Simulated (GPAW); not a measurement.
# Settings that the conductance of a Sc chain with one bond drawn out by 1.4 Å needs, part 4 of 4

Wanted: a convergence study of zero-bias transport through a Sc chain with one bond drawn out by 1.4 Å, with run times.

GPAW 26.7.0; GPAW LCAO, PAW setups; Landauer transmission from Green's functions with principal layers (ASE), zero bias.

So far, conductance (G₀): step 2 (base settings) 1.12; step 8 (grid spacing 0.3 Å) 1.12; step 9 (grid spacing 0.26 Å) 1.12; step 14 (k-points along the lead 20, n lead 2, period 5.6 Å) 1.04; step 15 (k-points along the lead 14, n lead 3, period 8.4 Å) 1.12.

## 18. Varying the density threshold: conv = 0.1

The Hamiltonian is taken from the last density. The density threshold is one of the tests that end the cycle; the energy must settle too, so a loose value may not be the test that decides.

This step: GPAW LCAO, PAW setups; Landauer transmission from Green's functions with principal layers (ASE), zero bias (GPAW 26.7.0).

The input, run.py:

```python
import json
import numpy as np
from ase import Atoms
from ase.transport.calculators import TransportCalculator
from gpaw import GPAW, FermiDirac
from gpaw.lcao.tools import get_lcao_hamiltonian
from scipy.linalg import eigh

# The junction with lead layers at both ends, along the third cell vector
device = Atoms(
    ['Sc', 'Sc', 'Sc', 'Sc', 'Sc', 'Sc', 'Sc', 'Sc', 'Sc', 'Sc', 'Sc', 'Sc'],
    positions=[
        [4.50000, 4.50000, 1.40000],
        [4.50000, 4.50000, 4.20000],
        [4.50000, 4.50000, 7.00000],
        [4.50000, 4.50000, 9.80000],
        [4.50000, 4.50000, 12.60000],
        [4.50000, 4.50000, 15.40000],
        [4.50000, 4.50000, 19.60000],
        [4.50000, 4.50000, 22.40000],
        [4.50000, 4.50000, 25.20000],
        [4.50000, 4.50000, 28.00000],
        [4.50000, 4.50000, 30.80000],
        [4.50000, 4.50000, 33.60000]],
    cell=[[9.0, 0.0, 0.0], [0.0, 9.0, 0.0], [0.0, 0.0, 35.0]],
    pbc=True)

# One principal layer of the lead: the first 4 atoms of the device
lead = Atoms(
    ['Sc', 'Sc', 'Sc', 'Sc'],
    positions=[
        [4.50000, 4.50000, 1.40000],
        [4.50000, 4.50000, 4.20000],
        [4.50000, 4.50000, 7.00000],
        [4.50000, 4.50000, 9.80000]],
    cell=[[9.0, 0.0, 0.0], [0.0, 9.0, 0.0], [0.0, 0.0, 11.2]],
    pbc=True)

settings = dict(mode='lcao', basis='dzp', xc='LDA', h=0.2,
                occupations=FermiDirac(0.1), maxiter=250,
                mixer=dict(beta=0.1, nmaxold=8, weight=100.0),
                convergence=dict(density=0.1))
energies = np.arange(-3, 3 + 1e-9, 0.075)
eta = 0.0001
n1, n2 = 1, 1
# k and -k transmit alike, so half of the mesh across the current serves
mesh = [(i, j) for i in range(n1) for j in range(n2) if (i, j) <= (-i % n1, -j % n2)]
weights = np.array([1 if (i, j) == (-i % n1, -j % n2) else 2 for i, j in mesh]) / (n1 * n2)


def ground_state(atoms, size, txt):
    atoms.calc = GPAW(kpts={'size': size, 'gamma': True}, symmetry={'tolerance': 1e-3}, txt=txt, **settings)
    atoms.get_potential_energy()
    return atoms.calc.get_fermi_level()


def blocks(atoms, fermi, points, nz, cells):
    """H - E_F S and S between cell 0 and the cells above it, at each point across the current."""
    kz = np.arange(nz) / nz
    calc = atoms.calc.fixed_density(kpts=[(*k, z) for k in points for z in kz], symmetry='off', txt=None)
    H, S = get_lcao_hamiltonian(calc)
    H = (H - fermi * S).reshape(len(H), len(points), nz, *S.shape[1:])
    S = S.reshape(H.shape[1:])
    phases = [np.exp(-2j * np.pi * kz * R) / nz for R in cells]
    return [(np.einsum('skzij,z->ksij', H, p), np.einsum('kzij,z->kij', S, p)) for p in phases]


def pair(a, b):
    return np.block([[a, b], [b.T.conj(), a]])


def count_channels(h, s, cells, nk=240):
    """Half the number of times that the lead's bands cross each energy, unfolded to its shortest repeat."""
    b = len(h) // cells
    bands = []
    for k in (np.arange(nk + 1) + 0.5) / nk:
        hk, sk = h[:b, :b].copy(), s[:b, :b].copy()
        for R in range(1, cells):
            phase, block = np.exp(2j * np.pi * k * R), slice(R * b, (R + 1) * b)
            hk += h[:b, block] * phase + (h[:b, block] * phase).T.conj()
            sk += s[:b, block] * phase + (s[:b, block] * phase).T.conj()
        bands.append(eigh(hk, sk, eigvals_only=True))
    below = np.array(bands)[:, :, None] < energies
    return (below[1:] != below[:-1]).sum((0, 1)) / 2


fermi_lead = ground_state(lead, (1, 1, 10), 'lead.txt')
fermi_device = ground_state(device, (1, 1, 3), 'device.txt')
T, channels, eigen, tail, misfit, shifts = [], [], [], 0.0, 0.0, []
for first in range(0, len(mesh), 771):
    points = [(i / n1, j / n2) for i, j in mesh[first:first + 771]]
    (H0k, S0k), (H1k, S1k), (H2k, _) = blocks(lead, fermi_lead, points, 5, range(3))
    [(Hk, Sk)] = blocks(device, fermi_device, points, 2, [0])
    tail = max(tail, abs(H2k).max())
    for H0, S0, H1, S1, H, S in zip(H0k, S0k, H1k, S1k, Hk, Sk):
        n = len(S0)
        # Shift the lead onto the potential of the device's first layer
        shift = ((H[:, 0, 0] - H0[:, 0, 0]) / S0[0, 0]).real.mean()
        shifts.append(shift)
        misfit = max(misfit, abs(H[:, :n, :n] - H0 - shift * S0).max())
        Tk, Ck, Ek = [], [], []
        for s in range(len(H)):
            t = s % len(H0)  # a lead without moments serves both spins
            h1, s1 = pair(H0[t] + shift * S0, H1[t] + shift * S1), pair(S0, S1)
            leads = dict(h1=h1, s1=s1, energies=energies, eta=eta, eta1=eta, eta2=eta)
            calc = TransportCalculator(h=H[s], s=S, eigenchannels=0, **leads)
            Tk.append(calc.get_transmission())
            Ck.append(count_channels(h1, s1, 8))
        T.append(Tk)
        channels.append(Ck)
        eigen.append(Ek)
T, channels = np.array(T), np.array(channels)
mean, open_channels = np.einsum('kse,k->se', T, weights), np.einsum('kse,k->se', channels, weights)

print(f'basis functions: device {len(S)}, principal layer {n}')
print(f'Fermi level: lead {fermi_lead:.4f} eV, device {fermi_device:.4f} eV; lead shifted by {np.mean(shifts):.4f} eV')
print(f'largest coupling past the next layer {tail:.2e} eV, largest misfit of the first layer {misfit:.3f} eV')
print('  E-E_F (eV)   ' + 'T (one spin)  channels')
for e, t, c in zip(energies, mean.T, open_channels.T):
    print(f'{e:10.3f}  ', *[f'{x:11.4e}' for x in t], *[f'{x:9.4f}' for x in c])

kT = 8.617333e-5 * 500
fine = np.linspace(energies[0], energies[-1], 4001)
both = np.exp(np.interp(fine, energies, np.log(np.maximum(mean.sum(0) * 2 / len(mean), 1e-30))))
fermi = lambda mu: 1 / (1 + np.exp(np.clip((fine - mu) / kT, -200, 200)))
slope = fermi(0) * (1 - fermi(0)) / kT
G = np.trapezoid(both * slope, fine) / 2
seebeck = -np.trapezoid(both * slope * fine, fine) / (2 * G * 500) * 1e6
print(f'conductance at 500 K: {G:.5g} G0 a cell; thermopower {seebeck:.4g} uV/K')
bias = [0.1, 0.2, 0.5, 1.0, 1.5, 2.0]
current = [38.74 * np.trapezoid(both * (fermi(V / 2) - fermi(-V / 2)), fine) for V in bias]
for V, I in zip(bias, current):
    print(f'current from the zero-bias T(E) at {V} V: {I:.5g} uA')
zero = abs(energies).argmin()
json.dump(dict(energies=energies.tolist(), T=mean.tolist(), channels=open_channels.tolist(), G=G, seebeck=seebeck,
               bias=bias, current=current, tail=tail, misfit=misfit, shift=np.mean(shifts), n_device=len(S), n_lead=n,
               fermi=[fermi_lead, fermi_device], energy=device.get_potential_energy(),
               moments=device.get_magnetic_moments().tolist(), mesh=mesh, weights=weights.tolist(),
               T_k=T[:, :, zero].tolist(), eigen=np.array(eigen[0]).tolist()), open('result.json', 'w'))
```

On the command line:

```
$ OMP_NUM_THREADS=1 OPENBLAS_NUM_THREADS=2 python run.py
```

Output:

```text
basis functions: device 348, principal layer 116
Fermi level: lead -1.7966 eV, device -1.8230 eV; lead shifted by 0.0338 eV
largest coupling past the next layer 2.21e-08 eV, largest misfit of the first layer 0.127 eV
  E-E_F (eV)   T (one spin)  [channel counts left out]
    -3.000    1.4154e-10
    -2.925    1.4170e-10
    -2.850    1.4211e-10
    -2.775    1.4210e-10
    -2.700    1.3611e-10
    -2.625    5.9723e-11
    -2.550    7.5689e-08
    -2.475    3.1380e-02
    -2.400    7.6266e-02
    -2.325    1.8002e-01
    -2.250    3.7809e-01
    -2.175    6.5651e-01
    -2.100    3.1308e-01
    -2.025    6.0110e-01
    -1.950    6.3084e-01
    -1.875    6.3228e-01
[...]
2.475    9.5983e-12
     2.550    1.1525e-11
     2.625    1.1613e-11
     2.700    1.2176e-11
     2.775    2.9444e-11
     2.850    3.6182e-08
     2.925    3.2848e-01
     3.000    1.6787e+00
conductance at 500 K: 1.2865 G0 a cell; thermopower -7.095 uV/K
current from the zero-bias T(E) at 0.1 V: 9.9367 uA
current from the zero-bias T(E) at 0.2 V: 19.639 uA
current from the zero-bias T(E) at 0.5 V: 46.159 uA
current from the zero-bias T(E) at 1.0 V: 85.422 uA
current from the zero-bias T(E) at 1.5 V: 121.93 uA
current from the zero-bias T(E) at 2.0 V: 157.38 uA
```

It took 2.3 min on 2 threads of Intel Xeon Platinum 8259CL at 2.50GHz (Skylake/Cascade Lake), shared host; peak memory 1.3 GiB.

This step gave:

| Quantity | Value |
| --- | --- |
| conductance | 1.287 G₀ |
| largest coupling past the next principal layer | 2.21e-8 eV |
| largest misfit of the first principal layer | 0.1268 eV |
| shift that aligns the lead | 0.03384 eV |
| basis functions of a principal layer | 116 |
| transmission at the Fermi level (one spin) | 1.233 |

One spin. Table of transmission, zone mean by energy, zero at the Fermi level:

energy (eV), transmission, zone mean and a bar:
```
    -3.00       0.00 
    -2.85       0.00 
    -2.70       0.00 
    -2.55       0.00 
    -2.33       0.18 ###
    -2.17       0.66 ############
    -2.02       0.60 ###########
    -1.88       0.63 ###########
    -1.73       0.65 ############
    -1.57       0.70 #############
    -1.35       0.78 ##############
    -1.20       0.80 ##############
    -1.05       0.80 ##############
    -0.90       0.80 ##############
    -0.75       0.81 ##############
    -0.60       0.82 ###############
    -0.38       0.85 ###############
    -0.23       0.88 ################
    -0.07       1.43 ##########################
     0.00       1.23 ######################
     0.07       1.41 #########################
     0.23       1.40 #########################
     0.38       1.13 ####################
     0.60       1.07 ###################
     0.75       1.04 ###################
     0.90       1.02 ##################
     1.05       1.00 ##################
     1.20       0.98 #################
     1.35       1.00 ##################
     1.57       1.00 ##################
     1.73       0.79 ##############
     1.88       0.99 ##################
     2.02       0.26 #####
     2.17       0.00 
     2.33       0.00 
     2.55       0.00 
     2.70       0.00 
     2.85       0.00 
     3.00       1.68 ##############################
```

Not self-consistent under bias; the bias window is split evenly. Table of current through one cell, from the zero-bias transmission by bias:

| bias (V) | current through one cell, from the zero-bias transmission (μA) |
| --- | --- |
| 0.100 | 9.94 |
| 0.200 | 19.6 |
| 0.500 | 46.2 |
| 1.000 | 85.4 |
| 1.500 | 122 |
| 2.000 | 157 |

The conductance, 1.29 G₀, lies 15 % above that of the base run.

## 19. Varying the density threshold: conv = 0.01

Changes to run.py since step 18:

```diff
@@ -41,3 +41,3 @@
                 mixer=dict(beta=0.1, nmaxold=8, weight=100.0),
-                convergence=dict(density=0.1))
+                convergence=dict(density=0.01))
 energies = np.arange(-3, 3 + 1e-9, 0.075)
```

Output:

```text
basis functions: device 348, principal layer 116
Fermi level: lead -1.7966 eV, device -1.8230 eV; lead shifted by 0.0338 eV
largest coupling past the next layer 2.21e-08 eV, largest misfit of the first layer 0.127 eV
  E-E_F (eV)   T (one spin)  [channel counts left out]
    -3.000    1.4154e-10
    -2.925    1.4170e-10
    -2.850    1.4211e-10
    -2.775    1.4210e-10
    -2.700    1.3611e-10
    -2.625    5.9723e-11
    -2.550    7.5689e-08
    -2.475    3.1380e-02
    -2.400    7.6266e-02
    -2.325    1.8002e-01
    -2.250    3.7809e-01
    -2.175    6.5651e-01
    -2.100    3.1308e-01
    -2.025    6.0110e-01
    -1.950    6.3084e-01
    -1.875    6.3228e-01
[...]
2.475    9.5983e-12
     2.550    1.1525e-11
     2.625    1.1613e-11
     2.700    1.2176e-11
     2.775    2.9444e-11
     2.850    3.6182e-08
     2.925    3.2848e-01
     3.000    1.6787e+00
conductance at 500 K: 1.2865 G0 a cell; thermopower -7.095 uV/K
current from the zero-bias T(E) at 0.1 V: 9.9367 uA
current from the zero-bias T(E) at 0.2 V: 19.639 uA
current from the zero-bias T(E) at 0.5 V: 46.159 uA
current from the zero-bias T(E) at 1.0 V: 85.422 uA
current from the zero-bias T(E) at 1.5 V: 121.93 uA
current from the zero-bias T(E) at 2.0 V: 157.38 uA
```

Wall time 2.5 min (2 threads); peak memory 1.3 GiB.

One spin. Table of transmission, zone mean by energy, zero at the Fermi level:

| energy (eV) | transmission, zone mean |
| --- | --- |
| -3.00 | 1.4e-10 |
| -2.77 | 1.4e-10 |
| -2.55 | 7.6e-8 |
| -2.40 | 0.0763 |
| -2.17 | 0.657 |
| -1.95 | 0.631 |
| -1.73 | 0.649 |
| -1.57 | 0.702 |
| -1.35 | 0.782 |
| -1.12 | 0.805 |
| -0.90 | 0.805 |
| -0.75 | 0.810 |
| -0.53 | 0.832 |
| -0.30 | 0.881 |
| -0.07 | 1.43 |
| 0.00 | 1.23 |
| 0.07 | 1.41 |
| 0.23 | 1.40 |
| 0.30 | 1.21 |
| 0.53 | 1.09 |
| 0.75 | 1.04 |
| 0.90 | 1.02 |
| 1.12 | 0.999 |
| 1.35 | 0.996 |
| 1.57 | 0.999 |
| 1.73 | 0.787 |
| 1.88 | 0.987 |
| 1.95 | 0.669 |
| 2.17 | 1.0e-5 |
| 2.40 | 6.8e-11 |
| 2.55 | 1.2e-11 |
| 2.77 | 2.9e-11 |
| 3.00 | 1.68 |

Not self-consistent under bias; the bias window is split evenly. The current through one cell, from the zero-bias transmission by bias:

| bias (V) | current through one cell, from the zero-bias transmission (μA) |
| --- | --- |
| 0.100 | 9.94 |
| 0.200 | 19.6 |
| 0.500 | 46.2 |
| 1.000 | 85.4 |
| 1.500 | 122 |
| 2.000 | 157 |

The conductance, 1.29 G₀, lies 15 % above that of the base run.

## 20. Density threshold: conv = 0.001

Changes to run.py since step 19:

```diff
@@ -41,3 +41,3 @@
                 mixer=dict(beta=0.1, nmaxold=8, weight=100.0),
-                convergence=dict(density=0.01))
+                convergence=dict(density=0.001))
 energies = np.arange(-3, 3 + 1e-9, 0.075)
```

Output:

```text
basis functions: device 348, principal layer 116
Fermi level: lead -1.7964 eV, device -1.8379 eV; lead shifted by 0.0031 eV
largest coupling past the next layer 2.21e-08 eV, largest misfit of the first layer 0.022 eV
  E-E_F (eV)   T (one spin)  [channel counts left out]
    -3.000    5.8223e-11
    -2.925    5.7474e-11
    -2.850    5.6267e-11
[...]
2.925    1.6767e+00
     3.000    1.7514e+00
conductance at 500 K: 1.1227 G0 a cell; thermopower -11.33 uV/K
current from the zero-bias T(E) at 0.1 V: 8.6852 uA
current from the zero-bias T(E) at 0.2 V: 17.299 uA
current from the zero-bias T(E) at 0.5 V: 42.339 uA
current from the zero-bias T(E) at 1.0 V: 81.582 uA
current from the zero-bias T(E) at 1.5 V: 118.72 uA
current from the zero-bias T(E) at 2.0 V: 154.52 uA
```

Elapsed: 3.8 min, on 2 threads; peak memory 1.3 GiB.

The conductance equals that of the base run to 0.2 %.

## 21. Varying the density threshold

Changes to run.py since step 20:

```diff
@@ -41,3 +41,3 @@
                 mixer=dict(beta=0.1, nmaxold=8, weight=100.0),
-                convergence=dict(density=0.001))
+                convergence=dict(density=1e-06))
 energies = np.arange(-3, 3 + 1e-9, 0.075)
```

Output:

```text
gpaw.KohnShamConvergenceError
```

It took 15 min on 2 threads; peak memory 0.45 GiB.

The run stopped without converging, so none of its numbers is a property of the system.

## 22. Convergence in the density threshold

The runs and the base run on one axis.

This step: convergence of the conductance (GPAW 26.7.0).

Conductance against log10 of the density threshold:

| log10 of the density threshold | conductance (G₀) |
| --- | --- |
| -4.00 | 1.12 |
| -3.00 | 1.12 |
| -2.00 | 1.29 |
| -1.00 | 1.29 |

## 23. Results

```json
{
 "conductance at the base settings": "1.12 G₀",
 "range over the lead periods between scatterer and principal layer (0 to 6)": "1.12 to 1.13 G₀",
 "range over the grid spacing (0.14 to 0.3 Å)": "1.12 to 1.12 G₀",
 "range over the periods in a principal layer (2 to 5)": "1.04 to 1.12 G₀",
 "range over the density threshold (1.0e-4 to 0.1)": "1.12 to 1.29 G₀"
}
```

In words: At the base settings the conductance, averaged at 500 K, is 1.12 G₀. In the lead periods between scatterer and principal layer, no value tried moves the conductance by 3 %. In the grid spacing, no value tried moves the conductance by 3 %. In the periods in a principal layer, 3 already gives the conductance within 3 % of the finest value tried; currents at finite bias may need more. In the density threshold, 0.001 already gives the conductance within 3 % of the finest value tried; currents at finite bias may need more. The thresholds 0.01 and 0.1 ended after the same number of SCF steps: the energy test stopped those runs, so they are one result, not a plateau. Over the ranges tried, the density threshold moves it most, counted as a ratio. The geometry was built from estimated bond lengths and not relaxed, so the numbers describe this model structure. The run had no spin polarisation, so a magnetic state, which chains and small molecules with open shells often have, wasn't tested. An evenly spaced straight chain is an idealisation: free chains tend to dimerise, zigzag or, where a band edge lies near the Fermi level, turn magnetic. The currents use the zero-bias T(E) throughout, which holds only while the bias is small against the distance to the nearest feature. The thermopower isn't quoted: it samples T(E) farther from the Fermi level than the conductance does, and the energy grid wasn't tested for it.

[Logs are printed without paths, hosts, clocks, repeated set-up lines and the standing remarks that a program may print on its own settings, such as how far it seeks lower states.]

[Hosts, paths, dates, database ids (printed as entryN), source tags and the programs' standing remarks are cut or masked in the printed files.]
